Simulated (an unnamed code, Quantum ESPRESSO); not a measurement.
# Cu3TeF (invented, antiperovskite type): band edges in two programs

Wanted: the same band-edge quantities of Cu3TeF (invented, antiperovskite type) from two programs at one cell.

Method: DFT PBEsol, scalar-relativistic, plane waves, GBRV ultrasoft pseudopotentials, in the first sound run; inputs show where later runs differ, in Quantum ESPRESSO 7.5 and the unnamed code.

## (1) The structure

The structure is cubic, space group Pm-3m (No. 221). The conventional cell has a = 4.801 Å, b = 4.801 Å, c = 4.801 Å, α = 90.00°, β = 90.00°, γ = 90.00°. Nearest to F lie 12 Cu at 3.40 Å. Te has 6 Cu at 2.40 Å nearest. Nearest to Cu lie 2 Te at 2.40 Å. Farther neighbours and most contacts between anions are not listed.

## (2) Ground state, Quantum ESPRESSO

The self-consistent density of the unstrained cell, on which its band runs build.

Contents of scf.in:

```
 &control
    calculation='scf',
    prefix='x',
    outdir='./tmp',
    pseudo_dir='./pseudo',
    tprnfor=.true.,
    tstress=.true.,
 /
 &system
    ibrav=0,
    nat=5,
    ntyp=3,
    ecutwfc=45.0,
    ecutrho=270.0,
    occupations='smearing',
    smearing='mv',
    degauss=0.02,
 /
 &electrons
    conv_thr=1.0d-12,
    mixing_beta=0.7,
    electron_maxstep=100,
 /
ATOMIC_SPECIES
 F      18.9984  F.upf
 Te    127.6000  Te.upf
 Cu     63.5460  Cu.upf
CELL_PARAMETERS angstrom
     4.801431268    0.000000000    0.000000000
     0.000000000    4.801431268    0.000000000
     0.000000000    0.000000000    4.801431268
ATOMIC_POSITIONS crystal
 F      0.000000000   0.000000000   0.000000000
 Te     0.500000000   0.500000000   0.500000000
 Cu     0.500000000   0.500000000   0.000000000
 Cu     0.500000000   0.000000000   0.500000000
 Cu     0.000000000   0.500000000   0.500000000
K_POINTS automatic
 6 6 6 0 0 0
```

Command:

```bash
$ OMP_NUM_THREADS=1 mpirun -n 4 pw.x -nk 4 -in scf.in > scf.out
```

What it wrote:

```text
Program PWSCF v.7.5

     This program is part of the open-source Quantum ESPRESSO suite
     for quantum simulation of materials; please cite
         "P. Giannozzi et al., J. Phys.:Condens. Matter 21 395502 (2009);
         "P. Giannozzi et al., J. Phys.:Condens. Matter 29 465901 (2017);
         "P. Giannozzi et al., J. Chem. Phys. 152 154105 (2020);
     in publications or presentations arising from this work. More details at

     Message from routine setup:
     using ibrav=0 with symmetry is DISCOURAGED, use correct ibrav instead

     G-vector sticks info
     --------------------
     sticks:   dense  smooth     PW     G-vecs:    dense   smooth      PW
     Sum        1765    1185    349                56019    30551    4945

     Using Slab Decomposition

     bravais-lattice index     =            0
     lattice parameter (alat)  =       9.0734  a.u.
     unit-cell volume          =     746.9796 (a.u.)^3
     number of atoms/cell      =            5
     number of atomic types    =            3
     number of electrons       =        70.00
     number of Kohn-Sham states=           42
     kinetic-energy cutoff     =      45.0000  Ry
     charge density cutoff     =     270.0000  Ry
     scf convergence threshold =      1.0E-12
     mixing beta               =       0.7000
     number of iterations used =            8  plain     mixing
     Exchange-correlation= SLA  PW   PSX  PSC
                           (   1   4  10   8   0   0   0)

     celldm(1)=   9.073390  celldm(2)=   0.000000  celldm(3)=   0.000000
     celldm(4)=   0.000000  celldm(5)=   0.000000  celldm(6)=   0.000000

     crystal axes: (cart. coord. in units of alat)
               a(1) = (   1.000000   0.000000   0.000000 )
               a(2) = (   0.000000   1.000000   0.000000 )
               a(3) = (   0.000000   0.000000   1.000000 )

     reciprocal axes: (cart. coord. in units 2 pi/alat)
               b(1) = (  1.000000  0.000000  0.000000 )
               b(2) = (  0.000000  1.000000  0.000000 )
               b(3) = (  0.000000  0.000000  1.000000 )

     PseudoPot. # 1 for F  read from file:
     ./pseudo/F.upf
     Pseudo is Ultrasoft, Zval =  7.0
     Using radial grid of  799 points,  4 beta functions with:
                l(1) =   0
                l(2) =   0
                l(3) =   1
                l(4) =   1
     Q(r) pseudized with  8 coefficients,  rinner =    0.950   0.950   0.950

     PseudoPot. # 2 for Te read from file:
     ./pseudo/Te.upf
     Pseudo is Ultrasoft + core correction, Zval =  6.0
     Using radial grid of  891 points,  5 beta functions with:
                l(1) =   0
                l(2) =   0
                l(3) =   1
                l(4) =   1
                l(5) =   2
     Q(r) pseudized with  6 coefficients,  rinner =    1.800   1.800   1.800
                                                       1.800   1.800

     PseudoPot. # 3 for Cu read from file:
     ./pseudo/Cu.upf
     Pseudo is Ultrasoft + core correction, Zval = 19.0
     Using radial grid of  867 points,  6 beta functions with:
                l(1) =   0
                l(2) =   0
                l(3) =   1
                l(4) =   1
                l(5) =   2
                l(6) =   2
     Q(r) pseudized with  8 coefficients,  rinner =    1.150   1.150   1.150
                                                       1.150   1.150

     atomic species   valence    mass     pseudopotential
     F                 7.00    18.99840     F ( 1.00)
     Te                6.00   127.60000     Te( 1.00)
     Cu               19.00    63.54600     Cu( 1.00)

     48 Sym. Ops., with inversion, found

   Cartesian axes

     site n.     atom                  positions (alat units)
         1        F      tau(   1) = (   0.0000000   0.0000000   0.0000000  )
         2        Te     tau(   2) = (   0.5000000   0.5000000   0.5000000  )
         3        Cu     tau(   3) = (   0.5000000   0.5000000   0.0000000  )
         4        Cu     tau(   4) = (   0.5000000   0.0000000   0.5000000  )
         5        Cu     tau(   5) = (   0.0000000   0.5000000   0.5000000  )

     number of k points=    20  Marzari-Vanderbilt smearing, width (Ry)=  0.0200
                       cart. coord. in units 2pi/alat
        k(    1) = (   0.0000000   0.0000000   0.0000000), wk =   0.0092593
        k(    2) = (   0.0000000   0.0000000   0.1666667), wk =   0.0555556
        k(    3) = (   0.0000000   0.0000000   0.3333333), wk =   0.0555556
        k(    4) = (   0.0000000   0.0000000  -0.5000000), wk =   0.0277778
        k(    5) = (   0.0000000   0.1666667   0.1666667), wk =   0.1111111
        k(    6) = (   0.0000000   0.1666667   0.3333333), wk =   0.2222222
        k(    7) = (   0.0000000   0.1666667  -0.5000000), wk =   0.1111111
        k(    8) = (   0.0000000   0.3333333   0.3333333), wk =   0.1111111
        k(    9) = (   0.0000000   0.3333333  -0.5000000), wk =   0.1111111
        k(   10) = (   0.0000000  -0.5000000  -0.5000000), wk =   0.0277778
        k(   11) = (   0.1666667   0.1666667   0.1666667), wk =   0.0740741
        k(   12) = (   0.1666667   0.1666667   0.3333333), wk =   0.2222222
        k(   13) = (   0.1666667   0.1666667  -0.5000000), wk =   0.1111111
        k(   14) = (   0.1666667   0.3333333   0.3333333), wk =   0.2222222
        k(   15) = (   0.1666667   0.3333333  -0.5000000), wk =   0.2222222
        k(   16) = (   0.1666667  -0.5000000  -0.5000000), wk =   0.0555556
        k(   17) = (   0.3333333   0.3333333   0.3333333), wk =   0.0740741
        k(   18) = (   0.3333333   0.3333333  -0.5000000), wk =   0.1111111
        k(   19) = (   0.3333333  -0.5000000  -0.5000000), wk =   0.0555556
        k(   20) = (  -0.5000000  -0.5000000  -0.5000000), wk =   0.0092593

     Dense  grid:    56019 G-vectors     FFT dimensions: (  48,  48,  48)

     Smooth grid:    30551 G-vectors     FFT dimensions: (  40,  40,  40)

     Initial potential from superposition of free atoms

     starting charge      66.9998, renormalised to      70.0000
     Starting wfcs are   47 randomized atomic wfcs

     per-process dynamical memory:    54.7 Mb

     Self-consistent Calculation

     iteration #  1     ecut=    45.00 Ry     beta= 0.70
     Davidson diagonalization with overlap
     ethr =  1.00E-02,  avg # of iterations =  3.6

     total energy              =   -1276.72366462 Ry
     estimated scf accuracy    <      11.51563003 Ry

     iteration #  2     ecut=    45.00 Ry     beta= 0.70
     Davidson diagonalization with overlap
     ethr =  1.00E-02,  avg # of iterations =  3.4

[...]
total energy              =   -1285.19631186 Ry
     estimated scf accuracy    <          7.2E-09 Ry

     iteration # 25     ecut=    45.00 Ry     beta= 0.70
     Davidson diagonalization with overlap
     ethr =  1.03E-11,  avg # of iterations =  2.0

     total energy              =   -1285.19631186 Ry
     estimated scf accuracy    <          1.3E-10 Ry

     iteration # 26     ecut=    45.00 Ry     beta= 0.70
     Davidson diagonalization with overlap
     ethr =  1.90E-13,  avg # of iterations =  4.9

     total energy              =   -1285.19631186 Ry
     estimated scf accuracy    <          3.9E-10 Ry

     iteration # 27     ecut=    45.00 Ry     beta= 0.70
     Davidson diagonalization with overlap
     ethr =  1.90E-13,  avg # of iterations =  3.9

     total energy              =   -1285.19631186 Ry
     estimated scf accuracy    <          1.0E-11 Ry

     iteration # 28     ecut=    45.00 Ry     beta= 0.70
     Davidson diagonalization with overlap
     ethr =  1.00E-13,  avg # of iterations =  1.0

     End of self-consistent calculation

          k = 0.0000 0.0000 0.0000 (  3791 PWs)   bands (ev):

  -106.1259-106.1257-106.1257 -63.9124 -63.9124 -63.9124 -63.6165 -63.6165
   -63.6165 -63.6163 -63.6163 -63.6163 -14.0898  -7.8319   1.4886   1.4886
     1.4886   2.5789   2.5789   2.5789   2.7841   2.7841   2.8285   3.2214
     3.2214   3.4429   3.4429   3.4429   3.5513   3.5513   3.5513   3.7335
     4.2103   4.2103   4.2103   6.5698   6.5698   6.8245  12.4965  12.4965
    12.4966  12.8488

          k = 0.0000 0.0000 0.1667 (  3819 PWs)   bands (ev):

  -106.1259-106.1257-106.1257 -63.9125 -63.9125 -63.9123 -63.6165 -63.6165
   -63.6165 -63.6163 -63.6163 -63.6163 -14.0891  -7.7725   0.6932   1.3917
     1.3917   2.5854   2.6841   2.6841   2.7888   2.8361   3.1290   3.2452
     3.2595   3.4428   3.4941   3.4941   3.5449   3.5449   3.5454   3.7118
     4.2204   4.2375   4.2375   6.6167   6.7401   7.5861  11.6382  11.6382
    12.1228  12.1407

          k = 0.0000 0.0000 0.3333 (  3824 PWs)   bands (ev):

  -106.1258-106.1257-106.1257 -63.9125 -63.9125 -63.9121 -63.6165 -63.6165
   -63.6165 -63.6164 -63.6164 -63.6163 -14.0878  -7.6461  -0.2764   1.2410
     1.2410   2.5987   2.7970   2.8204   2.8222   2.8222   3.2275   3.3546
     3.3841   3.4430   3.4743   3.4743   3.5334   3.6516   3.7124   3.7124
     4.2348   4.2744   4.2744   6.7251   6.8889   9.6174  10.5889  10.5889
    11.1890  11.6515

          k = 0.0000 0.0000-0.5000 (  3804 PWs)   bands (ev):

  -106.1258-106.1258-106.1257 -63.9125 -63.9125 -63.9120 -63.6165 -63.6164
   -63.6164 -63.6164 -63.6164 -63.6163 -14.0871  -7.5785  -0.6566   1.1785
     1.1785   2.6056   2.7996   2.8008   2.8664   2.8664   3.3101   3.3668
     3.4258   3.4430   3.4562   3.4562   3.5274   3.5985   3.8379   3.8379
     4.2397   4.2781   4.2781   6.7887   6.9635  10.1940  10.1940  10.6531
    10.8049  12.5812

          k = 0.0000 0.1667 0.1667 (  3820 PWs)   bands (ev):

  -106.1259-106.1257-106.1257 -63.9127 -63.9125 -63.9120 -63.6166 -63.6165
[...]
11.6554  12.0272

          k = 0.0000 0.1667 0.3333 (  3817 PWs)   bands (ev):

  -106.1258-106.1257-106.1257 -63.9128 -63.9125 -63.9117 -63.6167 -63.6164
[...]
11.4821  11.6063

          k = 0.0000 0.1667-0.5000 (  3808 PWs)   bands (ev):

  -106.1258-106.1258-106.1257 -63.9128 -63.9125 -63.9115 -63.6168 -63.6164
[...]
11.5941  12.2626

          k = 0.0000 0.3333 0.3333 (  3790 PWs)   bands (ev):

  -106.1258-106.1257-106.1257 -63.9131 -63.9124 -63.9111 -63.6169 -63.6164
[...]
10.5698  11.5897

          k = 0.0000 0.3333-0.5000 (  3800 PWs)   bands (ev):

  -106.1258-106.1258-106.1257 -63.9132 -63.9124 -63.9109 -63.6170 -63.6164
[...]
11.2137  11.8207

          k = 0.0000-0.5000-0.5000 (  3836 PWs)   bands (ev):

  -106.1258-106.1258-106.1258 -63.9133 -63.9125 -63.9107 -63.6171 -63.6164
[...]
11.4033  12.4064

          k = 0.1667 0.1667 0.1667 (  3809 PWs)   bands (ev):

  -106.1258-106.1257-106.1257 -63.9130 -63.9120 -63.9120 -63.6166 -63.6166
[...]
10.3266  13.1668

          k = 0.1667 0.1667 0.3333 (  3819 PWs)   bands (ev):

  -106.1258-106.1257-106.1257 -63.9132 -63.9120 -63.9115 -63.6168 -63.6167
[...]
10.3710  13.0568

          k = 0.1667 0.1667-0.5000 (  3810 PWs)   bands (ev):

  -106.1258-106.1258-106.1257 -63.9133 -63.9120 -63.9113 -63.6168 -63.6167
[...]
12.0206  12.7847

          k = 0.1667 0.3333 0.3333 (  3796 PWs)   bands (ev):

  -106.1258-106.1257-106.1257 -63.9136 -63.9118 -63.9111 -63.6169 -63.6167
[...]
10.3473  13.1753

          k = 0.1667 0.3333-0.5000 (  3810 PWs)   bands (ev):

  -106.1258-106.1258-106.1257 -63.9137 -63.9118 -63.9109 -63.6170 -63.6167
[...]
12.3227  13.1829

          k = 0.1667-0.5000-0.5000 (  3780 PWs)   bands (ev):

  -106.1258-106.1258-106.1257 -63.9138 -63.9118 -63.9107 -63.6171 -63.6167
[...]
12.4444  12.4444

          k = 0.3333 0.3333 0.3333 (  3782 PWs)   bands (ev):

  -106.1258-106.1257-106.1257 -63.9141 -63.9111 -63.9111 -63.6170 -63.6169
[...]
10.6076  14.9258

          k = 0.3333 0.3333-0.5000 (  3818 PWs)   bands (ev):

  -106.1258-106.1258-106.1258 -63.9142 -63.9111 -63.9109 -63.6170 -63.6170
[...]
12.7949  13.2223

          k = 0.3333-0.5000-0.5000 (  3800 PWs)   bands (ev):

  -106.1258-106.1258-106.1258 -63.9144 -63.9110 -63.9107 -63.6171 -63.6170
   -63.6170 -63.6158 -63.6158 -63.6157 -14.0838  -7.0881  -0.7320  -0.7320
    -0.3817   2.9942   2.9942   3.0375   3.0756   3.0756   3.1211   3.2691
     3.4867   3.4867   3.5471   3.5979   3.6266   3.7556   3.7556   3.9518
     4.3690   4.4996   4.4996   7.3144   7.9189   7.9189  10.0206  12.4573
    12.9364  12.9364

          k =-0.5000-0.5000-0.5000 (  3840 PWs)   bands (ev):

  -106.1258-106.1258-106.1258 -63.9146 -63.9107 -63.9107 -63.6171 -63.6171
   -63.6171 -63.6157 -63.6157 -63.6157 -14.0834  -7.0088  -0.7352  -0.7352
    -0.7352   3.0139   3.0139   3.0139   3.1002   3.1002   3.1002   3.2812
     3.6215   3.6215   3.6215   3.6252   3.6252   3.7758   3.7758   3.7758
     4.3850   4.3850   4.3850   7.5226   7.5226   7.5226  12.4748  12.4748
    13.0726  13.0726

     the Fermi energy is     5.8302 ev

!    total energy              =   -1285.19631186 Ry
     estimated scf accuracy    <          3.3E-13 Ry
     smearing contrib. (-TS)   =       0.00000001 Ry
     internal energy E=F+TS    =   -1285.19631187 Ry

     The total energy is F=E-TS. E is the sum of the following terms:
     one-electron contribution =   -1195.06955579 Ry
     hartree contribution      =     618.82195187 Ry
     xc contribution           =    -138.76076991 Ry
     ewald contribution        =    -570.18793803 Ry

     convergence has been achieved in  28 iterations

     Forces acting on atoms (cartesian axes, Ry/au):

     atom    1 type  1   force =     0.00000000    0.00000000    0.00000000
     atom    2 type  2   force =     0.00000000    0.00000000    0.00000000
     atom    3 type  3   force =     0.00000000    0.00000000    0.00000000
     atom    4 type  3   force =     0.00000000    0.00000000    0.00000000
     atom    5 type  3   force =     0.00000000    0.00000000    0.00000000

     Total force =     0.000000     Total SCF correction =     0.000000

     Computing stress (Cartesian axis) and pressure

          total   stress  (Ry/bohr**3)                   (kbar)     P=       -1.87
  -0.00001270   0.00000000   0.00000000           -1.87        0.00        0.00
   0.00000000  -0.00001270   0.00000000            0.00       -1.87        0.00
   0.00000000   0.00000000  -0.00001270            0.00        0.00       -1.87

     Writing all to output data dir ./tmp/x.save/ :
     XML data file, charge density, pseudopotentials, collected wavefunctions

   JOB DONE.
```

Wall time 42 s (4 MPI ranks of Arm Neoverse V1, shared host); peak memory 0.15 GiB; 2.8 min of CPU time.

This step gave:

```
free energy                  : -17485.9866 eV
energy per atom              : -3497.1973 eV
volume per atom              : 22.14 Å³
pressure                     : -0.1870 GPa
gap on the ground-state mesh : 1.901 eV
```

At this level the gap is 1.90 eV on the k-mesh of the self-consistent run, which can miss the band edges.

(Part 1 of 5 ends here.)

[Launcher and loader lines and one remark on files are left out of these logs.]

[Logs are printed without paths, hosts, clocks, repeated set-up lines and the standing remarks that a program may print on its own settings, such as how far it seeks lower states.]

[Hosts, paths, dates, database ids (printed as entryN), source tags and the programs' standing remarks are cut or masked in the printed files.]
